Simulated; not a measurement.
# KYSe2 (invented, CuAu-ordered zincblende type): hot electrons and the phonons, part 3 of 3

Aim: follow the phonons of KYSe2 (invented, CuAu-ordered zincblende type) as the electron temperature rises. The cell was relaxed beforehand at this level; its volume lies 22.3 % under that of the starting entry.

DFT LDA, scalar-relativistic, plane waves, PAW.

So far. Step 6 (Phonons, smearing width 0.3 eV, width 0.3 eV): Against step 4 (now smearing width 0.3 eV and width 0.3 eV), the free energy moves by -2.0 meV an atom and the gap on the ground-state mesh stays at 2.53 eV. The relaxed cell has a = 4.375, c = 7.556 Å (conventional setting).

## (9) Dispersion with thermal carriers, carrier screening no (continued)

Lowest modes at the softest wavevector of the mesh; phase exp(i q.(R + tau)). Modes at q = (0.000, 0.000, 0.500), with each element's share of the kinetic energy (negative means imaginary):

```csv
mode,frequency (cm⁻¹),K %,Y %,Se %
1,-11.8,15,30,56
2,-11.8,15,30,56
3,36.8,21,20,59
4,36.8,21,20,59
5,63.8,0,40,60
6,118.2,47,0,53
```

Displacements in mode 1 (-11.8 cm⁻¹), the largest set to 1, in the home cell:
```
K1  -1.00 -0.04  0.00
Y2   0.94 -0.03  0.00
Se3  0.95 -0.03  0.00
Se4  0.98 -0.03  0.00
```

Displacements in mode 6 (118.2 cm⁻¹), the largest set to 1, in the home cell:
```
K1   0.00  0.00  1.00
Y2   0.00  0.00  0.00
Se3  0.00  0.00  0.53
Se4  0.00  0.00 -0.53
```

The modes has structure finer than the step of the table below, so its rows give means over 10 cm⁻¹, whole bins alone (the curve runs from -32.8 to 271 cm⁻¹). Peaks (cm⁻¹: height): K 41.8: 0.0158, 124.0: 0.104, 152.6: 0.0774, 175.6: 0.0156; Se 18.8: 0.0376, 41.8: 0.0534, 62.8: 0.0490, 85.7: 0.0455, 122.1: 0.0422, 175.6: 0.0716, 215.7: 0.0838; Y 49.4: 0.0178, 215.7: 0.110.

Phonopy on the run's constants, 13x13x7 mesh, Gaussian sigma 2.2 cm⁻¹. Table of modes by wavenumber; means over each step; values in 1/cm⁻¹/cell:

```csv
wavenumber (cm⁻¹),K,Se,Y
-20,5.9e-4,0.00212,0.00118
-10,0.00175,0.00898,0.00581
0,4.1e-4,0.00160,8.9e-4
10,0.00218,0.00684,0.00309
20,0.0103,0.0307,0.0118
30,0.0121,0.0349,0.0108
40,0.0149,0.0492,0.0132
50,0.00888,0.0382,0.0168
60,0.0114,0.0421,0.0158
70,0.00742,0.0351,0.0153
80,0.00289,0.0304,0.0112
90,0.00215,0.0290,0.00476
100,3.1e-4,0.00454,6.5e-4
110,0.00680,0.00418,5.0e-4
120,0.0756,0.0347,0.00470
130,0.0551,0.0180,0.00549
140,0.00922,0.00569,4.7e-4
150,0.0460,0.0156,0.00197
160,0.0131,0.00692,6.2e-4
170,0.00846,0.0332,0.00216
180,0.00811,0.0348,0.00252
190,0.00146,0.00463,2.7e-4
200,1.4e-4,2.2e-4,1.2e-4
210,1.1e-4,0.0269,0.0371
220,2.2e-4,0.0564,0.0787
230,2.8e-4,0.0271,0.0337
240,3.2e-4,0.0138,0.0155
250,1.4e-4,0.00428,0.00457
260,2.2e-6,1.1e-4,1.1e-4
```

Transverse modes. Infrared lines, with heights relative to the strongest:

```csv
position (cm⁻¹),label,"IR intensity ((D/A)^2/amu), degenerate modes summed, relative"
35,E,0.1
119,E,14
158,B2,17
161,A1,0.0
214,E,100
231,B2,16
```

The reflectivity has structure finer than the step of the table below, so its rows give means over 10 cm⁻¹, whole bins alone (the curve runs from 5 to 420 cm⁻¹). Peaks (cm⁻¹: height): E along x 119.3: 0.599, 225.2: 0.865; E along z 163.9: 0.789, 236.3: 0.664.

Lorentz oscillators from the run's modes, damping 2 % of each frequency (typed, at least 3 cm⁻¹). The reflectivity by wavenumber; means over each step:

```csv
wavenumber (cm⁻¹),E along x,E along z
10,0.195,0.146
20,0.196,0.146
30,0.199,0.147
40,0.195,0.148
50,0.199,0.150
60,0.204,0.152
70,0.209,0.155
80,0.216,0.159
90,0.228,0.164
100,0.249,0.170
110,0.311,0.180
120,0.474,0.193
130,0.101,0.214
140,0.147,0.254
150,0.180,0.364
160,0.203,0.706
170,0.225,0.597
180,0.253,0.0399
190,0.294,0.0519
200,0.366,0.0924
210,0.555,0.134
220,0.830,0.206
230,0.858,0.463
240,0.804,0.609
250,0.543,0.167
260,0.0565,0.00636
270,0.00512,0.0202
280,0.0196,0.0331
290,0.0338,0.0424
300,0.0456,0.0494
310,0.0550,0.0549
320,0.0627,0.0590
330,0.0687,0.0626
340,0.0736,0.0653
350,0.0778,0.0679
360,0.0814,0.0699
370,0.0849,0.0717
380,0.0874,0.0732
390,0.0897,0.0744
400,0.0919,0.0758
410,0.0939,0.0767
```

## (10) Dispersion with thermal carriers, carrier screening yes

Contents of input.yaml:

```yaml
crystal:
  lattice:
    - [4.3746781336, 0.0, 0.0]
    - [0.0, 4.3746781336, 0.0]
    - [0.0, 0.0, 7.556434809]
  atoms:
    - { symbol: K, position: [0.0, 0.0, 0.0] }
    - { symbol: "Y", position: [0.5, 0.5, 0.5] }
    - { symbol: Se, position: [0.0, 0.5, 0.2939915369] }
    - { symbol: Se, position: [0.5, 0.0, 0.7060084631] }
kpoints:
  mp_grid: { grid: [8, 8, 6] }
hamiltonian:
  xc: lda
scf:
  occupations: { method: fermi_dirac, width: 0.2 }
  n_extra_bands: 10
output:
  eigenvalues: true
phonons:
  method: dfpt
  qmesh: [2, 2, 2]
  temperatures: { t_max: 1000, t_step: 50 }
  qpath:
    path:
      - [[0.0, 0.0, 0.0], [0.0, 0.5, 0.0], [0.5, 0.5, 0.0], [0.0, 0.0, 0.0], [0.0, 0.0, 0.5], [0.0, 0.5, 0.5], [0.5, 0.5, 0.5], [0.0, 0.0, 0.5]]
      - [[0.0, 0.5, 0.0], [0.0, 0.5, 0.5]]
      - [[0.5, 0.5, 0.0], [0.5, 0.5, 0.5]]
    npoints: 10
  carrier_screening: true
```

Run with:

```console
dft run input.yaml --threads 4 --pin off --max-ram 8192MiB --backend cpu --events-out ev --progress --plain --runs-dir out
```

Numbers of over 12 decimals in the logs are rounded to 6 here.

The program printed:

```text
[...]
Crystal: 4 atoms, lattice volume = 144.614 Å³
Basis set: ecut = 420 eV, 2897 PW (Γ), exchange–correlation on 60×60×108 points (8 copies of the dense FFT grid, shifted against one another)
Bands: 36, of which v1, the nominal top of the filled ones, is band 26 counted from 1 (25 counted from 0)
Symmetry: 8 space group operations
k-points: 60 of 384 (time reversal used)
[...]
160.63      1             0.0000
        175.00      1             1.0018
        214.53      2            10.1325
        248.66      1             2.3359
  the carriers of the deck's filling screen more than half of the dipole–dipole term, in a medium of the cell's mean ε∞, within 5.34e-2 Å⁻¹ of Γ, 4.53e-2 of the lattice's Debye wave vector; it is laid as they screen it
--- Phonons (arbitrary-q DFPT): 6 irreducible q on the 2×2×2 mesh ---
[...]
interpolated dispersion: 94 rows × 12 modes
[...]
[key lines of the parts left out:]
SCF converged after 10 iterations
Free energy (F): -16014.159870 eV
Fermi energy:    4.995870 eV
```

Run time: 12 min. Hardware: 4 threads of Arm Neoverse V1, shared host; peak memory 2.5 GiB; 47 min of CPU time.

Numbers from this step:

* lowest on path: -22.78 cm⁻¹
* zero point energy: 0.09212 eV/cell
* share imaginary: 0.0158
* highest frequency: 245.2 cm⁻¹
* mean frequency: 125.5 cm⁻¹
* phonon gap: 100, 113.1 cm⁻¹, widest gap in the spectrum

ε∞:

```
4.23 0.00 0.00
0.00 4.23 0.00
0.00 0.00 3.51
```

Between step 9 and this run (with carrier screening) the value for the highest frequency moves from 254 cm⁻¹ to 245 cm⁻¹ (-3 %).

## (11) Phonons, smearing width 0.7 eV, width 0.7 eV

A run of this session that gave no result, listed at the end.

input.yaml, the sections that differ from step 10:

```yaml
kpoints:
  mp_grid: { grid: [8, 8, 4] }
scf:
  occupations: { method: fermi_dirac, width: 0.7 }
  n_extra_bands: 10
phonons:
  method: dfpt
# crystal, hamiltonian, output: as in step 10
```

The program printed:

```text
scf.n_extra_bands = 10 over 26 filled bands (N_el = 52.0): the run solves 36 bands
zone centre: on kpoints.mp_grid the ground state, and the responses unless they are solved on pairs of k-points, stand on 75 of the mesh's 256 k-points, reduced under 4 symmetry operations, with k and −k counted as one. Each operation leaves every solved displacement unchanged or reverses it
Engine: dft, aarch64-unknown-linux-gnu
Pseudopotentials: kind: paw
Pseudopotential: K, paw, valence charge 9, recommended cutoff 420 eV (normal), K.paw
Pseudopotential: Y, paw, valence charge 11, recommended cutoff 420 eV (normal), Y.paw
Pseudopotential: Se, paw, valence charge 16, recommended cutoff 420 eV (normal), Se.paw
Functional definition: SPW92
  exchange = slater_x
  correlation = pw_c
Crystal: 4 atoms, lattice volume = 144.614 Å³
Basis set: ecut = 420 eV, 2897 PW (Γ), exchange–correlation on 60×60×108 points (8 copies of the dense FFT grid, shifted against one another)
Bands: 36, of which v1, the nominal top of the filled ones, is band 26 counted from 1 (25 counted from 0)
Symmetry: 8 space group operations
k-points: 75 of 256 (irreducible under 4 space group operations, time reversal used)
Non-local potential: K, projectors of the file, l = 0: 3, l = 1: 2, l = 2: 2
Non-local potential: Y, projectors of the file, l = 0: 3, l = 1: 2, l = 2: 2, l = 3: 1
Non-local potential: Se, projectors of the file, l = 0: 2, l = 1: 2, l = 2: 3, l = 3: 1
PAW form: soft (Blöchl's): semilocal exchange-correlation on the pseudo side does not see the compensation charge
PAW frozen core: K, regenerated for the run's functional, and the local potential with it (the file was generated under x = pbe(κ = 0.804, μ = 0.219515), c = pbe(β = 0.066725))
PAW frozen core: Y, regenerated for the run's functional, and the local potential with it (the file was generated under x = pbe(κ = 0.804, μ = 0.219515), c = pbe(β = 0.066725))
PAW frozen core: Se, regenerated for the run's functional, and the local potential with it (the file was generated under x = pbe(κ = 0.804, μ = 0.219515), c = pbe(β = 0.066725))
PAW one-centre angular grid: K, 110 points (default); XC on 64 Gauss nodes
PAW one-centre angular grid: Y, 590 points (default); XC on 64 Gauss nodes
PAW one-centre angular grid: Se, 590 points (default); XC on 64 Gauss nodes
Initial density: superposition of atomic densities (neutral atoms: chi_scale 0, normalization atom), corrected by the library's trained network
Initial wavefunctions: pseudopotential atomic-orbital guess
Functional: x = slater, c = lda
SCF iter   1: F=—  HF=-16014.762761 eV  |F-HF|=—  |Δ(HF+E_count)|=         —  Δρ=7.92e-3  dr2=2.10e-1  ethr=1.77e-3  ⟨swp⟩=6.5  Hψ=11530  notcnv=0
[...]
SCF iter   5: F=—  HF=-16014.713551 eV  |F-HF|=—  |Δ(HF+E_count)|=   1.07e-5  Δρ=3.31e-5  dr2=2.83e-6  ethr=1.21e-7  ⟨swp⟩=2.2  Hψ=4406  notcnv=0
SCF iter   6: F=—  HF=-16014.713553 eV  |F-HF|=—  |Δ(HF+E_count)|=   1.95e-6  Δρ=1.31e-5  dr2=6.38e-7  ethr=5.45e-9  ⟨swp⟩=2.1  Hψ=5358  notcnv=0
SCF iter   7: F=—  HF=-16014.713552 eV  |F-HF|=—  |Δ(HF+E_count)|=   1.09e-7  Δρ=2.37e-6  dr2=8.57e-9  ethr=1.23e-9  ⟨swp⟩=2.0  Hψ=5318  notcnv=0
SCF iter   8: F=—  HF=-16014.713552 eV  |F-HF|=—  |Δ(HF+E_count)|=   4.14e-9  Δρ=6.08e-7  dr2=4.35e-10  ethr=1.65e-11  ⟨swp⟩=2.2  Hψ=4581  notcnv=0
SCF iter   9: F=—  HF=-16014.713552 eV  |F-HF|=—  |Δ(HF+E_count)|=  1.87e-10  Δρ=1.10e-7  dr2=1.58e-11  ethr=1.00e-12  ⟨swp⟩=2.1  Hψ=4503  notcnv=0
SCF iter  10: F=-16014.713552 eV  HF=-16014.713552 eV  |F-HF|=0.00e0  |Δ(HF+E_count)|=  7.28e-12  Δρ=1.88e-8  dr2=5.11e-13  ethr=1.00e-12  ⟨swp⟩=5.0  Hψ=10578  notcnv=0
WARN: the bands leave out some 1.900e-4 electrons a cell, over the threshold 1e-5 (by scf.eigensolver.empty_state_threshold): the first level above them, at 11.4242 eV, would hold 2.237e-4 of 2 at k-index 29, k = (0.1250, -0.5000, -0.5000) — raise scf.n_extra_bands (try 46 bands in all)
SCF 1 converged in 10 iterations: F = -16014.713552 eV  dr2 = 5.11e-13
[...]
Step failed. What follows is not a result of the run: it is the report of the last solve that finished, which converged after 10 SCF iterations.
Free energy (F): -16014.713552 eV
Harris-Foulkes:  -16014.713552 eV  (|F-HF|=0.00e0)
Internal energy: -16012.604605 eV  (E = F + TS)
E sigma→0 (E₀):  -16013.659079 eV
Entropy (-TS):   -2.108948 eV (-527.237 meV/atom)
Fermi energy:    5.055480 eV
--- Per-component energies (eV) ---
  E_band       = -1126.559239
  E_kinetic    = 802.140680
  E_local      = -7526.131936  (includes V_loc(G=0)·N_el)
  E_nonlocal   = -1110.493484
  E_hartree    = 3463.291839
  E_xc         = -513.225090
  E_vxc        = -560.805848  (∫ρ·V_xc dr)
  E_paw        = -7119.859559  (= ΣΔE_a)
  E_vpaw       = 342.148904  (= ΣTr[D̂ρ^β])
  E_aug_tail   = -0.001233  (compensation charges beyond the density's cutoff)
  E_ewald      = -4013.347631
  E_core_change = 5.021810  (= ΣΔE_core)
  E_smearing   = -2.108948  (= −TS)
  E_closure    = -0.000000  (closes the sum)
  Σ components = -16014.713552   (vs F -16014.713552, Δ=0.00e0)
--- Band table (eV; the first three rows and the last of 75) ---
  k-point 0: bands = [... 22 lower, 2.3834, 2.3834, 3.4923, 3.4923, 6.1334, 6.9801, 7.1525, 7.7426, ... 6 higher]
  k-point 1: bands = [... 22 lower, 2.3932, 2.3932, 3.4742, 3.4742, 6.3945, 7.0500, 7.2932, 7.7449, ... 6 higher]
  k-point 2: bands = [... 22 lower, 2.4033, 2.4033, 3.4558, 3.4558, 6.6760, 7.0849, 7.7472, 7.7930, ... 6 higher]
  k-point 74: bands = [... 22 lower, 2.3937, 2.7948, 2.9328, 2.9328, 6.3007, 6.3007, 7.6073, 7.9732, ... 6 higher]
End of that report.
Error: the smearing window of the DFPT response is not contained in the computed bands: every one of the 36 bands at (channel 0, k = (0, 0, 0); k in fractional coordinates), the highest at 12.0091 eV, sits below the window's edge ε_F + 10σ = 12.0555 eV — raise `scf.n_extra_bands` so the smearing tail is resolved (the edge, from the smearing's own ε_F + 10σ on, is sized on the computed levels, and can lie further out once there are more). An automatic count can also stay short for want of memory
```

Run time: 12 s. Hardware: 4 threads; peak memory 0.61 GiB.

The run ended with an error after its SCF cycle had converged; no result of it is taken.

## (12) What came out

```yaml
fermi_dirac_width_x_as_an_electron_temperature_ev_first_and_last: 0.05 and 0.7
electron_temperature_k_first_and_last: 580 and 8123
pressure_change_gpa_first_and_last: 0 and 0.856
gap_between_the_band_sets_ev_first_and_last: 2.528 and 2.641
fermi_level_valence_top_ev_first_and_last: 1.306 and 1.563
largest_force_component_ev_a_first_and_last: 6.00e-4 and 0.1846
```

At the last point the carriers raise the mean pressure on the clamped cell by 0.9 GPa. Frequencies are ranked by size, not followed by pattern, so where modes cross a single mode can soften far more than these figures show. Members whose phonon run failed have blanks; those runs are listed at the end. In the members of the series only the zone centre was solved for the phonons. The ions stay cold while the electrons are hot. Spin–orbit coupling is left out, which can shift and split bands of the heavier elements. The structure was built on a prototype and is not known to exist; its stability against other structures was not tested.

[Launcher and loader lines and one remark on files are left out of these logs.]

[Logs are printed without paths, hosts, clocks, repeated set-up lines and the standing remarks that a program may print on its own settings, such as how far it seeks lower states.]

[Hosts, paths, dates, database ids (printed as entryN), source tags and the programs' standing remarks are cut or masked in the printed files.]
